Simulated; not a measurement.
# Metal on semiconductor: SiC/AlN/HfN, part 2 of 6

Aim: where the metal's Fermi level sits in the semiconductor's gap in SiC/AlN/HfN, and what the stack passes. The semiconductor is SiC zinc blende(111), undoped, with its far face capped by hydrogen, and the metal is HfN rock salt(111), with AlN zinc blende(111) between them (whole bilayers). After relaxation the nearest pair at the metal is N–Al at 2.33 Å, at a slant. The common net has a side of 3.104 Å, which strains the semiconductor by +0.2 %, the layer between by -0.2 % and the metal by -3.1 %, against typed lattice constants near PBE's. The first steps treat the bulk crystals alone.

PBE DFT, plane waves, PAW files (the session's first sound run).

So far: The structure; The strained electrode, electrode SiC zinc blende(111).

### 3. Layer spacing of the electrode, electrode HfN rock salt(111)

System of this step: HfN. It takes space group R-3m (No. 166, trigonal). The conventional cell has a = 3.104 Å, b = 3.104 Å, c = 8.016 Å, α = 90.00°, β = 90.00°, γ = 120.00°. Nearest to Hf lie 6 N at 2.24 Å. Nearest to N lie 6 Hf at 2.24 Å. Farther neighbours and most contacts between anions are not listed.

The electrode is held to the junction's net and relaxed along the normal; its spacing is used for the ideal lead layers.

input.yaml

```yaml
crystal:
  lattice:
    - [3.104, 0.0, 0.0]
    - [-1.552, 2.6881428533, 0.0]
    - [0.0, 0.0, 8.016271956]
  atoms:
    - { symbol: Hf, position: [0.0, 0.0, 0.0] }
    - { symbol: "N", position: [0.3333333333, 0.6666666667, 0.1666666667] }
    - { symbol: Hf, position: [0.6666666667, 0.3333333333, 0.3333333333] }
    - { symbol: "N", position: [0.0, 0.0, 0.5] }
    - { symbol: Hf, position: [0.3333333333, 0.6666666667, 0.6666666667] }
    - { symbol: "N", position: [0.6666666667, 0.3333333333, 0.8333333333] }
kpoints:
  mp_grid: { grid: [12, 12, 4] }
scf:
  occupations: { method: fermi_dirac, width: 0.1 }
  max_iter: 150
hamiltonian:
  xc: pbe
relax:
  f_tol: 0.01
  max_steps: 40
  cell: { fix: [a, b, angles] }
```

Run with:

```bash
> dft run input.yaml --threads 4 --pin off --max-ram 12288MiB --backend cpu --events-out ev --progress --plain --runs-dir out
```

Numbers of over 12 decimals in the logs are rounded to 6 here.

The log of the run:

```text
[...]
Crystal: 6 atoms, lattice volume = 66.888 Å³
Basis set: ecut = 420 eV, 1287 PW (Γ), exchange–correlation on 48×48×108 points (8 copies of the dense FFT grid, shifted against one another)
Bands: 56, of which v1, the nominal top of the filled ones, is band 47 counted from 1 (46 counted from 0)
Symmetry: 36 space group operations
[...]
k-points: 69 of 576
[...]
SCF iter   1: F=—  HF=-48325.833276 eV  |F-HF|=—  |Δ(HF+E_count)|=         —  Δρ=5.18e-3  dr2=2.05e-2  ethr=1.77e-3  ⟨swp⟩=5.1  Hψ=11682  notcnv=0  defer=4
[...]
SCF iter   7: F=-48325.827831 eV  HF=-48325.827831 eV  |F-HF|=6.09e-9  |Δ(HF+E_count)|=   2.84e-8  Δρ=3.74e-6  dr2=1.08e-8  ethr=1.06e-10  ⟨swp⟩=4.7  Hψ=14725  notcnv=0
SCF 1 converged in 7 iterations: F = -48325.827831 eV  dr2 = 1.08e-8
[...]
relax step   1: F+E_penalty+E_count = -48325.82783084 eV  Δ(F+E_penalty+E_count) = +0.000e0 eV  max|allowed force component| = 1.499e-27 eV/Å  Δτ_max = 0.0000 Å  P = +15.834 GPa  Ω = 66.888 Å³  fix = [a, b, alpha, beta, gamma]  reactions: a +20.365, b +20.365 GPa  (7 SCF iters, dr2 threshold 1.00e-7 eV, accepted)
Crystal: 6 atoms, lattice volume = 68.417 Å³
Basis set: ecut = 420 eV, 1359 PW (Γ), exchange–correlation on 48×48×108 points (8 copies of the dense FFT grid, shifted against one another)
[...]
SCF iter   7: F=-48325.834520 eV  HF=-48325.834520 eV  |F-HF|=5.02e-8  |Δ(HF+E_count)|=   3.16e-7  Δρ=9.89e-6  dr2=5.39e-8  ethr=6.41e-10  ⟨swp⟩=4.6  Hψ=14304  notcnv=0
SCF 2 converged in 7 iterations: F = -48325.834520 eV  dr2 = 5.39e-8
relax step   2: F+E_penalty+E_count = -48325.83451957 eV  Δ(F+E_penalty+E_count) = -6.689e-3 eV  max|allowed force component| = 2.285e-27 eV/Å  Δτ_max = 0.0000 Å  P = +8.789 GPa  Ω = 68.417 Å³  energy of the carried Pulay correction = -5.019e-3 eV  fix = [a, b, alpha, beta, gamma]  reactions: a +15.274, b +15.274 GPa  (7 SCF iters, dr2 threshold 6.00e-7 eV, accepted)
Crystal: 6 atoms, lattice volume = 67.833 Å³
Basis set: ecut = 420 eV, 1335 PW (Γ), exchange–correlation on 48×48×108 points (8 copies of the dense FFT grid, shifted against one another)
[...]
SCF iter   6: F=-48325.844248 eV  HF=-48325.844248 eV  |F-HF|=1.18e-7  |Δ(HF+E_count)|=   4.94e-7  Δρ=1.16e-5  dr2=7.81e-8  ethr=6.45e-10  ⟨swp⟩=4.5  Hψ=14206  notcnv=0
SCF 3 converged in 6 iterations: F = -48325.844248 eV  dr2 = 7.81e-8
relax step   3: F+E_penalty+E_count = -48325.84424785 eV  Δ(F+E_penalty+E_count) = -9.728e-3 eV  max|allowed force component| = 2.829e-27 eV/Å  Δτ_max = 0.0000 Å  P = +11.374 GPa  Ω = 67.833 Å³  energy of the carried Pulay correction = -3.118e-3 eV  fix = [a, b, alpha, beta, gamma]  reactions: a +17.111, b +17.111 GPa  (6 SCF iters, dr2 threshold 6.00e-7 eV, accepted)
[...]
relax step   4: F+E_penalty+E_count = -48325.84429844 eV  Δ(F+E_penalty+E_count) = -5.059e-5 eV  max|allowed force component| = 1.177e-27 eV/Å  Δτ_max = 0.0000 Å  P = +11.438 GPa  Ω = 67.819 Å³  energy of the carried Pulay correction = -3.071e-3 eV  fix = [a, b, alpha, beta, gamma]  reactions: a +17.157, b +17.157 GPa  (4 SCF iters, dr2 threshold 2.55e-8 eV, accepted)
[...]
relax step   5: F+E_penalty+E_count = -48325.84775544 eV  Δ(F+E_penalty+E_count) = -3.457e-3 eV  max|allowed force component| = 1.338e-28 eV/Å  Δτ_max = 0.0000 Å  P = +11.496 GPa  Ω = 67.819 Å³  fix = [a, b, alpha, beta, gamma]  reactions: a +17.187, b +17.187 GPa  stress off target by 1.15e-1 GPa on what of the cell is left free  SCF on the basis re-selected at this cell (its energy is not comparable with the rows above)  (7 SCF iters)
[...]
relax step   6: F+E_penalty+E_count = -48325.84771044 eV  Δ(F+E_penalty+E_count) = +4.500e-5 eV  max|allowed force component| = 5.915e-28 eV/Å  Δτ_max = 0.0000 Å  P = +11.424 GPa  Ω = 67.835 Å³  energy of the carried Pulay correction = -5.088e-5 eV  fix = [a, b, alpha, beta, gamma]  reactions: a +17.135, b +17.135 GPa  (4 SCF iters, dr2 threshold 3.33e-8 eV, accepted)
[...]
SCF iter   4: F=-48325.847749 eV  HF=-48325.847749 eV  |F-HF|=2.18e-11  |Δ(HF+E_count)|=  8.00e-11  Δρ=2.64e-7  dr2=5.09e-11  ethr=1.00e-12  ⟨swp⟩=4.4  Hψ=18513  notcnv=0
SCF 7 converged in 4 iterations: F = -48325.847749 eV  dr2 = 5.09e-11
relax step   7: F+E_penalty+E_count = -48325.84774857 eV  Δ(F+E_penalty+E_count) = -3.813e-5 eV  max|allowed force component| = 1.563e-28 eV/Å  Δτ_max = 0.0000 Å  P = +11.424 GPa  Ω = 67.835 Å³  fix = [a, b, alpha, beta, gamma]  reactions: a +17.135, b +17.135 GPa  stress off target by 3.37e-3 GPa on what of the cell is left free  SCF on the basis re-selected at this cell (its energy is not comparable with the rows above)  (4 SCF iters)
[...]
SCF converged after 4 iterations
Free energy (F): -48325.847749 eV
[...]
Internal energy: -48325.795191 eV  (E = F + TS)
E sigma→0 (E₀):  -48325.821470 eV
Entropy (-TS):   -0.052558 eV (-8.760 meV/atom)
Fermi energy:    24.311671 eV
[...]
--- Stress (GPa, compression-positive) ---
       17.134948       0.000000      -0.000000
       -0.000000      17.134948      -0.000000
       -0.000000      -0.000000       0.003370
  P = ⅓ Tr σ = 11.4244 GPa (114.244 kbar)
--- Relaxed structure (5 steps of the walk, 5 accepted, 2 SCFs on fresh bases) ---
[...]
cell:  # Å, volume = 67.8355 Å³
    - [3.104000, 0, 0]
    - [-1.552000, 2.688143, 0]
    - [0, 0, 8.129854]
  atoms:
    - { symbol: Hf, position: [0, 0, 0] }
    - { symbol: N, position: [0.333333, 0.666667, 0.166667] }
    - { symbol: Hf, position: [0.666667, 0.333333, 0.333333] }
    - { symbol: N, position: [0, 0, 0.5] }
    - { symbol: Hf, position: [0.333333, 0.666667, 0.666667] }
    - { symbol: N, position: [0.666667, 0.333333, 0.833333] }
```

Run time: 15 s. Hardware: 4 threads of Intel Xeon Platinum 8488C (Sapphire Rapids), shared host; peak memory 0.61 GiB; 56 s of CPU time.

This run has no spin polarisation although its electron count is odd.

Relaxation path:

```
step  energy less that of the first step (eV)  largest force component (eV/Å)  pressure (GPa)  volume (Å³)
   1                                   0.0000                          0.0000           15.83        66.89
   2                                  -0.0067                          0.0000            8.79        68.42
   3                                  -0.0164                          0.0000           11.37        67.83
   4                                  -0.0165                          0.0000           11.44        67.82
  5*                                  -0.0199                          0.0000           11.50        67.82
   6                                  -0.0199                          0.0000           11.42        67.84
  7*                                  -0.0199                          0.0000           11.42        67.84
```

Relaxation steps marked * repeat the geometry before them on a plane-wave basis chosen anew for their cell, so energy and pressure can jump there.

The run keeps the 36 symmetry operations that it works with, so distortions that break them were not tested.

```
conventional cell, symmetrised  before  after  change
                         a (Å)   3.104  3.104  -0.0 %
                         b (Å)   3.104  3.104  -0.0 %
                         c (Å)   8.016  8.130  +1.4 %
              volume (Å³/atom)   11.15  11.31  +1.4 %
```

Final coordinates:

```xyz
6
Lattice="3.1040 0.0000 0.0000 -1.5520 2.6881 0.0000 0.0000 0.0000 8.1299" Properties=species:S:1:pos:R:3 pbc="T T T"
Hf    0.0000    0.0000    0.0000
N     0.0000    1.7921    1.3550
Hf    1.5520    0.8960    2.7100
N     0.0000    0.0000    4.0649
Hf    0.0000    1.7921    5.4199
N     1.5520    0.8960    6.7749
```

Numbers from this step:

```yaml
free_energy: -48325.8477 eV
fermi_energy: 24.31 eV
pressure: 11.42 GPa
```

### 4. Relaxation

System of this step: SiC/AlN/HfN. The cell holds 18 atoms: 3 C, 3 Si, 6 N, 3 Al, 2 Hf and 1 H. Its edges and angles: a = 3.104 Å, b = 3.104 Å, c = 35.720 Å, α = 90.0°, β = 90.0°, γ = 120.0°. Vacuum lies along c.

The bonds at the contact set its dipole, and with it the barrier heights, so the interface is relaxed first in a short slab. The dipole correction removes the field between the unlike outer faces.

input.yaml

```yaml
crystal:
  lattice:
    - [3.104, 0.0, 0.0]
    - [-1.552, 2.6881428533, 0.0]
    - [0.0, 0.0, 35.7202470996]
  atoms:
    - { symbol: C, position: [0.0, 0.0, 0.2239626164] }
    - { symbol: Si, position: [0.33333333, 0.66666667, 0.2416337311] }
    - { symbol: C, position: [0.33333333, 0.66666667, 0.2946470752] }
    - { symbol: Si, position: [0.66666667, 0.33333333, 0.3123181899] }
    - { symbol: C, position: [0.66666667, 0.33333333, 0.365331534] }
    - { symbol: Si, position: [0.0, 0.0, 0.3830026487] }
    - { symbol: "N", position: [0.0, 0.0, 0.4353539103] }
    - { symbol: Al, position: [0.33333333, 0.66666667, 0.4531624114] }
    - { symbol: "N", position: [0.33333333, 0.66666667, 0.5065879147] }
    - { symbol: Al, position: [0.66666667, 0.33333333, 0.5243964159] }
    - { symbol: "N", position: [0.66666667, 0.33333333, 0.5778219192] }
    - { symbol: Al, position: [0.0, 0.0, 0.5956304204] }
    - { symbol: "N", position: [0.33333333, 0.66666667, 0.6264252801] }
    - { symbol: Hf, position: [0.66666667, 0.33333333, 0.663828306] }
    - { symbol: "N", position: [0.0, 0.0, 0.7012313318] }
    - { symbol: Hf, position: [0.33333333, 0.66666667, 0.7386343577] }
    - { symbol: "N", position: [0.66666667, 0.33333333, 0.7760373836] }
    - { symbol: H, position: [0.0, 0.0, 0.1931677567] }
kpoints:
  mp_grid: { grid: [8, 8, 1] }
scf:
  occupations: { method: fermi_dirac, width: 0.1 }
  max_iter: 150
hamiltonian:
  xc: pbe
efield:
  axis: 3
  dipole_correction: true
relax:
  f_tol: 0.04
  max_steps: 60
output:
  forces: true
```

The log of the run:

```text
[...]
Crystal: 18 atoms, lattice volume = 298.050 Å³
Basis set: ecut = 420 eV, 5807 PW (Γ), exchange–correlation on 48×48×480 points (8 copies of the dense FFT grid, shifted against one another)
Bands: 76, of which v1, the nominal top of the filled ones, is band 58 counted from 1 (57 counted from 0)
Symmetry: 6 space group operations
[...]
k-points: 10 of 64 (time reversal used)
[...]
SCF iter   1: F=—  HF=-38048.284579 eV  |F-HF|=—  |Δ(HF+E_count)|=         —  Δρ=1.14e-2  dr2=2.82e0  ethr=1.77e-3  p=-0.251 e·Å  D=-1.53e-1 V/Å  ΔV_dip=5.45 eV  dr2_dipole=1.22e0  V_vac-E_F(+/−)=8.25/2.82 eV  ⟨swp⟩=8.2  Hψ=4069  notcnv=0  defer=32
efield: sawtooth ramp at fractional position 0.9346 (placed from the atoms, in the widest stretch of the axis that holds none; the zero of the levels goes with the place), width 0.1000; the density the first Hamiltonian is built on has a dipole p = -0.251 e·Å; the dipole correction subtracts the counter field D = -1.53e-1 V/Å, which shifts the + side's vacuum level by +5.45 eV against the − side's; the planar-averaged density in the ramp window peaks in size at 2.0e-4 e/Å³
[...]
SCF iter   2: F=—  HF=-38072.980482 eV  |F-HF|=—  |Δ(HF+E_count)|=    2.47e1  Δρ=1.43e-1  dr2=4.43e3  ethr=1.77e-3  p=-0.506 e·Å  D=-3.07e-1 V/Å  ΔV_dip=10.97 eV  dr2_dipole=4.10e3  V_vac-E_F(+/−)=10.38/-0.60 eV  ⟨swp⟩=7.4  Hψ=1805  notcnv=0  defer=78  recentre
[...]
SCF iter  14: F=-38048.097985 eV  HF=-38048.098033 eV  |F-HF|=4.77e-5  |Δ(HF+E_count)|=   3.97e-6  Δρ=2.13e-5  dr2=2.53e-5  ethr=3.45e-8  p=-0.271 e·Å  D=-1.65e-1 V/Å  ΔV_dip=5.88 eV  dr2_dipole=2.28e-5  V_vac-E_F(+/−)=8.11/2.23 eV  ⟨swp⟩=3.0  Hψ=2354  notcnv=0
SCF 1 converged in 14 iterations: F = -38048.097985 eV  dr2 = 2.53e-5
[...]
relax step   1: F+E_penalty+E_count = -38048.09798496 eV  Δ(F+E_penalty+E_count) = +0.000e0 eV  max|allowed force component| = 6.691e0 eV/Å  Δτ_max = 0.0000 Å  (14 SCF iters, dr2 threshold 4.00e-5 eV, accepted)
[...]
SCF iter   1: F=—  HF=-38050.816336 eV  |F-HF|=—  |Δ(HF+E_count)|=         —  Δρ=2.18e-2  dr2=3.11e0  ethr=2.67e-3  p=-0.271 e·Å  D=-1.65e-1 V/Å  ΔV_dip=5.88 eV  dr2_dipole=9.82e-1  V_vac-E_F(+/−)=8.59/2.70 eV  ⟨swp⟩=1.0  Hψ=3452  notcnv=0  defer=53
efield: sawtooth ramp at fractional position 0.9346 (handed on by an earlier solve), width 0.1000; the density the first Hamiltonian is built on has a dipole p = -0.271 e·Å; the dipole correction subtracts the counter field D = -1.65e-1 V/Å, which shifts the + side's vacuum level by +5.88 eV against the − side's; the planar-averaged density in the ramp window peaks in size at 1.9e-6 e/Å³
[...]
SCF iter   2: F=—  HF=-38073.254863 eV  |F-HF|=—  |Δ(HF+E_count)|=    2.24e1  Δρ=1.33e-1  dr2=1.75e3  ethr=2.67e-3  p=-0.602 e·Å  D=-3.66e-1 V/Å  ΔV_dip=13.06 eV  dr2_dipole=2.17e3  V_vac-E_F(+/−)=11.57/-1.50 eV  ⟨swp⟩=4.9  Hψ=2465  notcnv=0  defer=92  recentre
[...]
SCF iter  12: F=-38050.324451 eV  HF=-38050.324461 eV  |F-HF|=9.60e-6  |Δ(HF+E_count)|=   6.12e-7  Δρ=4.28e-5  dr2=1.23e-5  ethr=3.55e-8  p=-0.275 e·Å  D=-1.67e-1 V/Å  ΔV_dip=5.95 eV  dr2_dipole=6.52e-9  V_vac-E_F(+/−)=8.08/2.13 eV  ⟨swp⟩=5.0  Hψ=2655  notcnv=0
SCF 2 converged in 12 iterations: F = -38050.324451 eV  dr2 = 1.23e-5
[...]
relax step   2: F+E_penalty+E_count = -38050.32445111 eV  Δ(F+E_penalty+E_count) = -2.226e0 eV  max|allowed force component| = 2.185e0 eV/Å  Δτ_max = 0.1983 Å  (12 SCF iters, dr2 threshold 1.00e-4 eV, accepted)
[...]
SCF iter   7: F=-38050.809582 eV  HF=-38050.809586 eV  |F-HF|=4.43e-6  |Δ(HF+E_count)|=   1.32e-5  Δρ=2.73e-5  dr2=4.65e-6  ethr=7.17e-8  p=-0.248 e·Å  D=-1.51e-1 V/Å  ΔV_dip=5.38 eV  dr2_dipole=1.14e-6  V_vac-E_F(+/−)=7.47/2.09 eV  ⟨swp⟩=4.7  Hψ=2807  notcnv=0
SCF 3 converged in 7 iterations: F = -38050.809582 eV  dr2 = 4.65e-6
relax step   3: F+E_penalty+E_count = -38050.80958181 eV  Δ(F+E_penalty+E_count) = -4.851e-1 eV  max|allowed force component| = 1.447e0 eV/Å  Δτ_max = 0.1936 Å  (7 SCF iters, dr2 threshold 1.00e-4 eV, accepted)
[...]
relax step   4: F+E_penalty+E_count = -38050.92598453 eV  Δ(F+E_penalty+E_count) = -1.164e-1 eV  max|allowed force component| = 3.953e-1 eV/Å  Δτ_max = 0.1937 Å  (7 SCF iters, dr2 threshold 1.00e-4 eV, accepted)
[...]
relax step   5: F+E_penalty+E_count = -38050.94000216 eV  Δ(F+E_penalty+E_count) = -1.402e-2 eV  max|allowed force component| = 3.277e-1 eV/Å  Δτ_max = 0.0404 Å  (6 SCF iters, dr2 threshold 1.17e-5 eV, accepted)
[...]
relax step   6: F+E_penalty+E_count = -38050.94493975 eV  Δ(F+E_penalty+E_count) = -4.938e-3 eV  max|allowed force component| = 1.085e-1 eV/Å  Δτ_max = 0.0159 Å  (6 SCF iters, dr2 threshold 8.02e-6 eV, accepted)
SCF iter   1: F=—  HF=-38050.945875 eV  |F-HF|=—  |Δ(HF+E_count)|=         —  Δρ=5.88e-4  dr2=2.15e-3  ethr=3.22e-5  p=-0.260 e·Å  D=-1.58e-1 V/Å  ΔV_dip=5.63 eV  dr2_dipole=2.22e-5  V_vac-E_F(+/−)=7.77/2.14 eV  ⟨swp⟩=2.0  Hψ=1492  notcnv=0  defer=92
[...]
SCF iter   7: F=-38050.945446 eV  HF=-38050.945446 eV  |F-HF|=7.57e-8  |Δ(HF+E_count)|=   5.21e-8  Δρ=2.75e-6  dr2=2.41e-8  ethr=8.62e-11  p=-0.259 e·Å  D=-1.57e-1 V/Å  ΔV_dip=5.62 eV  dr2_dipole=3.39e-9  V_vac-E_F(+/−)=7.76/2.14 eV  ⟨swp⟩=5.3  Hψ=2945  notcnv=0
SCF 7 converged in 7 iterations: F = -38050.945446 eV  dr2 = 2.41e-8
relax step   7: F+E_penalty+E_count = -38050.94544629 eV  Δ(F+E_penalty+E_count) = -5.065e-4 eV  max|allowed force component| = 3.137e-2 eV/Å  Δτ_max = 0.0080 Å  (7 SCF iters, accepted)
SCF converged after 7 iterations
Free energy (F): -38050.945446 eV
[...]
Internal energy: -38050.917161 eV  (E = F + TS)
E sigma→0 (E₀):  -38050.931304 eV
Entropy (-TS):   -0.028285 eV (-1.571 meV/atom)
Fermi energy:    5.917925 eV
Dipole field:    D = -0.157424 V/Å  (p = -0.259297 e·Å, saw-weighted, corrected)
Work function:   Φ+ = 7.7604 eV   Φ− = 2.1372 eV
Levels:          The Fermi level and band energies are counted from a zero that moves with the ramp; work functions are not
[...]
--- Forces (eV/Å), atoms counted from 1 ---
  atom   1  C      0.00000000    -0.00000000    -0.00067052
  atom   2  Si    -0.00000000     0.00000000     0.00009861
  atom   3  C      0.00000000    -0.00000000    -0.00184876
  atom   4  Si    -0.00000000     0.00000000     0.00468195
  atom   5  C      0.00000000    -0.00000000    -0.00954579
  atom   6  Si     0.00000000     0.00000000     0.01888831
  atom   7  N      0.00000000    -0.00000000    -0.02706532
  atom   8  Al     0.00000000     0.00000000     0.03136977
  atom   9  N      0.00000000    -0.00000000    -0.02490384
  atom  10  Al     0.00000000     0.00000000     0.02340354
  atom  11  N     -0.00000000    -0.00000000    -0.00822168
  atom  12  Al     0.00000000     0.00000000    -0.01850748
  atom  13  N      0.00000000     0.00000000     0.02303889
  atom  14  Hf     0.00000000     0.00000000    -0.02593916
  atom  15  N      0.00000000    -0.00000000     0.01822969
  atom  16  Hf     0.00000000    -0.00000000    -0.00223709
  atom  17  N      0.00000000     0.00000000    -0.00064828
  atom  18  H      0.00000000     0.00000000    -0.00011379
  max |Σ_I F_I| component: 9.03e-6 eV/Å
--- Relaxed structure (7 steps of the walk, 7 accepted, 0 SCFs on fresh bases) ---
  F+E_penalty+E_count = -38050.94544629 eV   max|allowed force component| = 3.137e-2 eV/Å
  atoms:
    - { symbol: C, position: [-3.768205831775e-19, -7.53641166354907e-19, 0.222430] }
    - { symbol: Si, position: [0.333333, 0.666667, 0.239045] }
    - { symbol: C, position: [0.333333, 0.666667, 0.292155] }
    - { symbol: Si, position: [0.666667, 0.333333, 0.309667] }
    - { symbol: C, position: [0.666667, 0.333333, 0.362979] }
    - { symbol: Si, position: [-6.998996729131626e-19, -1.3997993458262339e-18, 0.380156] }
    - { symbol: N, position: [-1.2967134618474038e-18, -2.593426923694717e-18, 0.430080] }
    - { symbol: Al, position: [0.333333, 0.666667, 0.450491] }
    - { symbol: N, position: [0.333333, 0.666667, 0.501782] }
    - { symbol: Al, position: [0.666667, 0.333333, 0.522321] }
    - { symbol: N, position: [0.666667, 0.333333, 0.573568] }
    - { symbol: Al, position: [-1.6784052801212772e-19, -3.3568105602415876e-19, 0.594948] }
    - { symbol: N, position: [0.333333, 0.666667, 0.636569] }
    - { symbol: Hf, position: [0.666667, 0.333333, 0.670804] }
    - { symbol: N, position: [1.1339744846684918e-18, 2.2679489693384515e-18, 0.705843] }
    - { symbol: Hf, position: [0.333333, 0.666667, 0.752185] }
    - { symbol: N, position: [0.666667, 0.333333, 0.776687] }
    - { symbol: H, position: [-4.1925958300185567e-19, -8.385191660036196e-19, 0.191463] }
```

Wall time 28 s (4 threads); peak memory 0.95 GiB; 1.7 min of CPU time.

Step by step:

```
step  energy less that of the first step (eV)  largest force component (eV/Å)
   1                                   0.0000                          6.6914
   2                                  -2.2265                          2.1849
   3                                  -2.7116                          1.4467
   4                                  -2.8280                          0.3953
   5                                  -2.8420                          0.3277
   6                                  -2.8470                          0.1085
   7                                  -2.8475                          0.0314
```

The run keeps the 6 symmetry operations that it works with, so distortions that break them were not tested.

The atoms that moved most (Å):

```
atom     dx     dy      dz  length
Hf16  0.000  0.000   0.484   0.484
 N13  0.000  0.000   0.362   0.362
Hf14  0.000  0.000   0.249   0.249
  N7  0.000  0.000  -0.188   0.188
  N9  0.000  0.000  -0.172   0.172
 N15  0.000  0.000   0.165   0.165
 N11  0.000  0.000  -0.152   0.152
 Si6  0.000  0.000  -0.102   0.102
```

Numbers from this step:

```yaml
free_energy: -38050.9454 eV
fermi_energy: 5.918 eV
work_function_upper_face: 7.760 eV
work_function_lower_face: 2.137 eV
dipole_moment: -0.2593 e·Å
dipole_field: -0.1574 V/Å
```

The largest force component on a free atom ends at 0.031 eV/Å. The work functions of the outer faces are 2.14 and 7.76 eV.

(Continued in part 3 of 6.)

[Logs are printed without paths, hosts, clocks, repeated set-up lines and the standing remarks that a program may print on its own settings, such as how far it seeks lower states.]

[Hosts, paths, dates, database ids (printed as entryN), source tags and the programs' standing remarks are cut or masked in the printed files.]
